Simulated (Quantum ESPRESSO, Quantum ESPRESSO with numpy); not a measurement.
# KMgI3 (invented, perovskite type): band edges, effective masses and transport, part 5 of 6

How do electrons and holes move in KMgI3 (invented, perovskite type)? Find the band edges, their curvature and the transport coefficients against doping.

Quantum ESPRESSO 7.5; DFT PBE, scalar-relativistic, plane waves, GBRV ultrasoft pseudopotentials.

So far, gap on the ground-state mesh (eV): step 2 (a first look on a coarse mesh) 1.19; step 3 (relaxing cell and atoms, occupations fixed, SCF threshold …) 1.19. The relaxed cell has a = 5.849 Å (conventional setting).

### Step 7. Curvature at the band edges

Central differences along 13 directions give the curvature at each extremum. Two step lengths are used, which the caption names.

Contents of bands.in:

```
&CONTROL
  verbosity = 'high'
  calculation = 'bands'
  prefix      = 'x'
  outdir      = './tmp'
  pseudo_dir  = './pseudo'
/
&SYSTEM
  nbnd = 31
  ibrav       = 0
  nat         = 5
  ntyp        = 3
  ecutwfc     = 45.0
  ecutrho     = 270.0
  occupations = 'fixed'
/
&ELECTRONS
  diago_full_acc = .true.
  diago_thr_init = 1.0d-9
  conv_thr         = 1.0d-12
  mixing_beta      = 0.7
  electron_maxstep = 100
/
ATOMIC_SPECIES
 K      39.0983  K.upf
 Mg     24.3050  Mg.upf
 I     126.9045  I.upf
CELL_PARAMETERS angstrom
     5.848614860    0.000000000    0.000000000
     0.000000000    5.848614860    0.000000000
     0.000000000    0.000000000    5.848614860
ATOMIC_POSITIONS crystal
 K      0.000000000   0.000000000   0.000000000
 Mg     0.500000000   0.500000000   0.500000000
 I      0.500000000   0.500000000   0.000000000
 I      0.500000000   0.000000000   0.500000000
 I      0.000000000   0.500000000   0.500000000
K_POINTS crystal
 159
   0.000000000  0.000000000  0.000000000 1
   0.007446688  0.000000000  0.000000000 1
   0.000000000  0.007446688  0.000000000 1
   0.000000000  0.000000000  0.007446688 1
   0.005265603  0.005265603  0.000000000 1
   0.005265603 -0.005265603  0.000000000 1
   0.005265603  0.000000000  0.005265603 1
   0.005265603  0.000000000 -0.005265603 1
      [... 151 more points cut here ...]
```

On the command line:

```console
$ OMP_NUM_THREADS=1 mpirun -n 4 pw.x -nk 4 -in bands.in > bands.out
```

What it wrote:

```text
[banner, memory and clock lines left out]
Program PWSCF v.7.5

     Atomic positions and unit cell read from directory:
     ./tmp/x.save/

     Message from routine setup:
     using ibrav=0 with symmetry is DISCOURAGED, use correct ibrav instead

     G-vector sticks info

     bravais-lattice index     =            0
     lattice parameter (alat)  =      11.0523  a.u.
     unit-cell volume          =    1350.0681 (a.u.)^3
     number of atoms/cell      =            5
     number of atomic types    =            3
     number of electrons       =        40.00
     number of Kohn-Sham states=           31
     kinetic-energy cutoff     =      45.0000  Ry
     charge density cutoff     =     270.0000  Ry
     Exchange-correlation= SLA  PW   PBE  PBE
                           (   1   4   3   4   0   0   0)

     celldm(1)=  11.052280  celldm(2)=   0.000000  celldm(3)=   0.000000
     celldm(4)=   0.000000  celldm(5)=   0.000000  celldm(6)=   0.000000

     crystal axes: (cart. coord. in units of alat)
               a(1) = (   1.000000   0.000000   0.000000 )
               a(2) = (   0.000000   1.000000   0.000000 )
               a(3) = (   0.000000   0.000000   1.000000 )

     reciprocal axes: (cart. coord. in units 2 pi/alat)
               b(1) = (  1.000000  0.000000  0.000000 )
               b(2) = (  0.000000  1.000000  0.000000 )
               b(3) = (  0.000000  0.000000  1.000000 )

     PseudoPot. # 1 for K  read from file:
     ./pseudo/K.upf
     Pseudo is Ultrasoft + core correction, Zval =  9.0
     Using radial grid of  841 points,  6 beta functions with:
                l(1) =   0
                l(2) =   0
                l(3) =   1
                l(4) =   1
                l(5) =   2
                l(6) =   2
     Q(r) pseudized with  6 coefficients,  rinner =    1.500   1.500   1.500
                                                       1.500   1.500

     PseudoPot. # 2 for Mg read from file:
     ./pseudo/Mg.upf
     Pseudo is Ultrasoft, Zval = 10.0
     Using radial grid of  821 points,  7 beta functions with:
                l(1) =   0
                l(2) =   0
                l(3) =   0
                l(4) =   1
                l(5) =   1
                l(6) =   2
                l(7) =   2
     Q(r) pseudized with  8 coefficients,  rinner =    1.200   1.200   1.200
                                                       1.200   1.200

     PseudoPot. # 3 for I  read from file:
     ./pseudo/I.upf
     Pseudo is Ultrasoft + core correction, Zval =  7.0
     Using radial grid of  893 points,  6 beta functions with:
                l(1) =   0
                l(2) =   0
                l(3) =   1
                l(4) =   1
                l(5) =   2
                l(6) =   2
     Q(r) pseudized with  8 coefficients,  rinner =    1.500   1.500   1.500
                                                       1.500   1.500

     atomic species   valence    mass     pseudopotential
     K                 9.00    39.09830     K ( 1.00)
     Mg               10.00    24.30500     Mg( 1.00)
     I                 7.00   126.90450     I ( 1.00)

     48 Sym. Ops., with inversion, found

   Cartesian axes

     site n.     atom                  positions (alat units)
         1        K      tau(   1) = (   0.0000000   0.0000000   0.0000000  )
         2        Mg     tau(   2) = (   0.5000000   0.5000000   0.5000000  )
         3        I      tau(   3) = (   0.5000000   0.5000000   0.0000000  )
         4        I      tau(   4) = (   0.5000000   0.0000000   0.5000000  )
         5        I      tau(   5) = (   0.0000000   0.5000000   0.5000000  )

   Crystallographic axes

     site n.     atom                  positions (cryst. coord.)
         1        K      tau(   1) = (  0.0000000  0.0000000  0.0000000  )
         2        Mg     tau(   2) = (  0.5000000  0.5000000  0.5000000  )
         3        I      tau(   3) = (  0.5000000  0.5000000  0.0000000  )
         4        I      tau(   4) = (  0.5000000  0.0000000  0.5000000  )
         5        I      tau(   5) = (  0.0000000  0.5000000  0.5000000  )

     number of k points=   159
                       cart. coord. in units 2pi/alat
        k(    1) = (   0.0000000   0.0000000   0.0000000), wk =   0.0125786
        k(    2) = (   0.0074467   0.0000000   0.0000000), wk =   0.0125786
        k(    3) = (   0.0000000   0.0074467   0.0000000), wk =   0.0125786
        k(    4) = (   0.0000000   0.0000000   0.0074467), wk =   0.0125786
        k(    5) = (   0.0052656   0.0052656   0.0000000), wk =   0.0125786
        k(    6) = (   0.0052656  -0.0052656   0.0000000), wk =   0.0125786
        [...]

                       cryst. coord.
        k(    1) = (   0.0000000   0.0000000   0.0000000), wk =   0.0125786
        k(    2) = (   0.0074467   0.0000000   0.0000000), wk =   0.0125786
        k(    3) = (   0.0000000   0.0074467   0.0000000), wk =   0.0125786
        k(    4) = (   0.0000000   0.0000000   0.0074467), wk =   0.0125786
        k(    5) = (   0.0052656   0.0052656   0.0000000), wk =   0.0125786
        k(    6) = (   0.0052656  -0.0052656   0.0000000), wk =   0.0125786
        [...]

     Dense  grid:   101073 G-vectors     FFT dimensions: (  60,  60,  60)

     Smooth grid:    54963 G-vectors     FFT dimensions: (  48,  48,  48)

     Dynamical RAM for                 wfc:       3.26 MB

     Dynamical RAM for     wfc (w. buffer):       3.26 MB

     Dynamical RAM for           str. fact:       4.63 MB

     Dynamical RAM for           local pot:       0.00 MB

     Dynamical RAM for          nlocal pot:       9.56 MB

     Dynamical RAM for                qrad:       5.28 MB

     Dynamical RAM for          rho,v,vnew:       9.57 MB

     Dynamical RAM for           G-vectors:       6.20 MB

     Dynamical RAM for          h,s,v(r/c):       0.18 MB

     Dynamical RAM for          <psi|beta>:       0.04 MB

     Dynamical RAM for                 psi:       6.51 MB

     Dynamical RAM for                hpsi:       6.51 MB

     Dynamical RAM for                spsi:       6.51 MB

     Dynamical RAM for      wfcinit/wfcrot:       6.53 MB

     Dynamical RAM for           addusdens:      81.35 MB

     Check: negative core charge=   -0.000002

     The potential is recalculated from file :
     ./tmp/x.save/charge-density

     Starting wfcs are   25 randomized atomic wfcs +    6 random wfcs

     Band Structure Calculation
     Davidson diagonalization with overlap

     Computing kpt #:     1  of    40 on this pool

     Computing kpt #:     2  of    40 on this pool
     c_bands:  1 eigenvalues not converged

     Computing kpt #:     3  of    40 on this pool
     c_bands:  1 eigenvalues not converged

     Computing kpt #:     4  of    40 on this pool
     c_bands:  1 eigenvalues not converged

     Computing kpt #:     5  of    40 on this pool

     Computing kpt #:     6  of    40 on this pool
     c_bands:  1 eigenvalues not converged

     Computing kpt #:     7  of    40 on this pool

     Computing kpt #:     8  of    40 on this pool
     c_bands:  1 eigenvalues not converged

     Computing kpt #:     9  of    40 on this pool

     Computing kpt #:    10  of    40 on this pool

     Computing kpt #:    11  of    40 on this pool
     c_bands:  1 eigenvalues not converged

     Computing kpt #:    12  of    40 on this pool

     Computing kpt #:    13  of    40 on this pool

     Computing kpt #:    14  of    40 on this pool
     c_bands:  1 eigenvalues not converged

     Computing kpt #:    15  of    40 on this pool

     Computing kpt #:    16  of    40 on this pool
     c_bands:  1 eigenvalues not converged

[...]
c_bands:  1 eigenvalues not converged

[...]
c_bands:  1 eigenvalues not converged

[...]
c_bands:  1 eigenvalues not converged

[...]
c_bands:  1 eigenvalues not converged

[...]
c_bands:  1 eigenvalues not converged

[...]
c_bands:  1 eigenvalues not converged

[...]
c_bands:  1 eigenvalues not converged

[...]
c_bands:  1 eigenvalues not converged

[...]
Computing kpt #:    33  of    40 on this pool

     Computing kpt #:    34  of    40 on this pool

     Computing kpt #:    35  of    40 on this pool
     c_bands:  1 eigenvalues not converged

     Computing kpt #:    36  of    40 on this pool
     c_bands:  1 eigenvalues not converged

     Computing kpt #:    37  of    40 on this pool

     Computing kpt #:    38  of    40 on this pool
     c_bands:  1 eigenvalues not converged

     Computing kpt #:    39  of    40 on this pool
     c_bands:  1 eigenvalues not converged

     Computing kpt #:    40  of    40 on this pool

     ethr =  1.00E-09,  avg # of iterations =102.5

     End of band structure calculation

          k = 0.0000 0.0000 0.0000 (  6931 PWs)   bands (ev):

   -73.4120 -40.1727 -40.1727 -40.1727 -27.2598 -10.7143 -10.7143 -10.7143
    -9.3211  -8.5381  -8.5381  -0.4450  -0.4450  -0.4450   1.7603   1.7603
     1.7603   2.0860   2.0860   2.0860   3.7632   5.9323   7.6422   7.6422
     7.7203   7.7203   7.7203  10.3464  10.3464  10.3464  11.7908

          k = 0.0074 0.0000 0.0000 (  6931 PWs)   bands (ev):

   -73.4120 -40.1727 -40.1727 -40.1727 -27.2598 -10.7143 -10.7143 -10.7143
    -9.3210  -8.5382  -8.5381  -0.4450  -0.4449  -0.4449   1.7601   1.7601
     1.7602   2.0850   2.0858   2.0858   3.7643   5.9330   7.6425   7.6428
     7.7205   7.7209   7.7209  10.3456  10.3466  10.3466  11.7888

          k = 0.0000 0.0074 0.0000 (  6931 PWs)   bands (ev):

   -73.4120 -40.1727 -40.1727 -40.1727 -27.2598 -10.7143 -10.7143 -10.7143
    -9.3210  -8.5382  -8.5381  -0.4450  -0.4449  -0.4449   1.7601   1.7601
     1.7602   2.0850   2.0858   2.0858   3.7643   5.9330   7.6425   7.6428
     7.7205   7.7209   7.7209  10.3456  10.3466  10.3466  11.7889

          k = 0.0000 0.0000 0.0074 (  6931 PWs)   bands (ev):

   -73.4120 -40.1727 -40.1727 -40.1727 -27.2598 -10.7143 -10.7143 -10.7143
    -9.3210  -8.5382  -8.5381  -0.4450  -0.4449  -0.4449   1.7601   1.7601
     1.7602   2.0850   2.0858   2.0858   3.7643   5.9330   7.6425   7.6428
     7.7205   7.7209   7.7209  10.3456  10.3466  10.3466  11.7888

     [... levels at further points cut ...]
          k = 0.0161-0.0161-0.0161 (  6910 PWs)   bands (ev):

   -73.4120 -40.1727 -40.1727 -40.1727 -27.2598 -10.7143 -10.7143 -10.7143
    -9.3198  -8.5388  -8.5388  -0.4492  -0.4410  -0.4410   1.7564   1.7564
     1.7621   2.0699   2.0849   2.0849   3.7792   5.9421   7.6484   7.6484
     7.7259   7.7282   7.7282  10.3377  10.3490  10.3490  11.7634

     XML data file, pseudopotentials, collected wavefunctions
```

Wall time 2.7 min (4 MPI ranks of Arm Neoverse V2, shared host); peak memory 0.15 GiB; 11 min of CPU time.

Numbers from this step:

| Property | Result |
| --- | --- |
| gap | 1.187 eV |
| least direct gap at the extrema | 1.677 eV |

Principal masses from central differences at 0.008 and 0.03 1/Å; none where several bands meet, where no mass tensor could be fitted or where the gap at the point is too small for a parabola; 0.04 and 0.08 1/Å away from Γ, extrapolated to zero step, since the plane-wave count jumps with k. Band extrema:

| band | point | k1 | k2 | k3 | valleys in the zone | degeneracy | E - E_VBM (eV) | direct gap there (eV) | m1 (m_e) | m2 (m_e) | m3 (m_e) | DOS mass of one valley (m_e) | conductivity mass (m_e) | non-parabolicity (1/eV) |
| --- | --- | --- | --- | --- | --- | --- | --- | --- | --- | --- | --- | --- | --- | --- |
| conduction | Γ | 0 | 0 | 0 | 1 | 1 | 1.187 | 1.677 | 0.212 | 0.212 | 0.212 | 0.212 | 0.212 | - |
| valence | R | 0.5 | 0.5 | 0.5 | 1 | 3 | 0 | 3.789 | - | - | - | - | - | - |
| valence | Γ | 0 | 0 | 0 | 1 | 3 | -0.4905 | 1.677 | - | - | - | - | - | - |

Cartesian directions of the cell. Directional masses, by row:

| band | point | branch from the edge | offset from the edge (eV) | m along 100 (m_e) | m along 010 (m_e) | m along 001 (m_e) | m along 110 (m_e) | m along 101 (m_e) | m along 011 (m_e) | m along 111 (m_e) |
| --- | --- | --- | --- | --- | --- | --- | --- | --- | --- | --- |
| conduction | Γ | 1 | 0 | 0.212 | 0.212 | 0.212 | 0.212 | 0.212 | 0.212 | 0.212 |
| valence | R | 1 | 0 | 22 | 22 | 22 | 1.76 | 1.76 | 1.76 | 1.35 |
| valence | R | 2 | 0 | 0.551 | 0.551 | 0.551 | 0.773 | 0.773 | 0.773 | 0.682 |
| valence | R | 3 | 0 | 0.551 | 0.551 | 0.551 | 0.552 | 0.552 | 0.552 | 0.682 |
| valence | Γ | 1 | 0 | 1.43 | 1.43 | 1.43 | 8.45 | 8.45 | 8.45 | 3.25 |
| valence | Γ | 2 | 0 | 1.43 | 1.43 | 1.43 | 1.42 | 1.42 | 1.42 | 3.25 |
| valence | Γ | 3 | 0 | 0.252 | 0.252 | 0.252 | 0.22 | 0.22 | 0.22 | 0.211 |

The band alignment (eV, zero at the valence-band maximum):

|  | energy (eV) |
| --- | --- |
| conduction Γ | 1.19 |
| valence R | 0.00 |
| valence R | 0.00 |
| valence R | 0.00 |
| valence Γ | -0.49 |
| valence Γ | -0.49 |
| valence Γ | -0.49 |

The refined gap is 1.187 eV, within a few meV of the value on the ground-state mesh. The valence top is threefold here, which spin–orbit coupling would split.

### Step 8. Transport from the interpolated bands

The bands are interpolated by star functions and summed on a fine mesh. With rigid bands and one relaxation time τ, the Seebeck coefficient is free of τ and the conductivities scale with it.

This step: DFT PBE, scalar-relativistic, plane waves, GBRV ultrasoft pseudopotentials (Quantum ESPRESSO with numpy post-processing).

Numbers from this step:

| Quantity | Value |
| --- | --- |
| hole density-of-states mass at 300 K | 4.79 m_e, all valleys |
| electron density-of-states mass at 300 K | 0.215 m_e, all valleys; rough where light |
| gap used | 1.187 eV |

[end of part 5 of 6]

[Launcher and loader lines and one remark on files are left out of these logs.]

[Logs are printed without paths, hosts, clocks, repeated set-up lines and the standing remarks that a program may print on its own settings, such as how far it seeks lower states.]

[Hosts, paths, dates, database ids (printed as entryN), source tags and the programs' standing remarks are cut or masked in the printed files.]
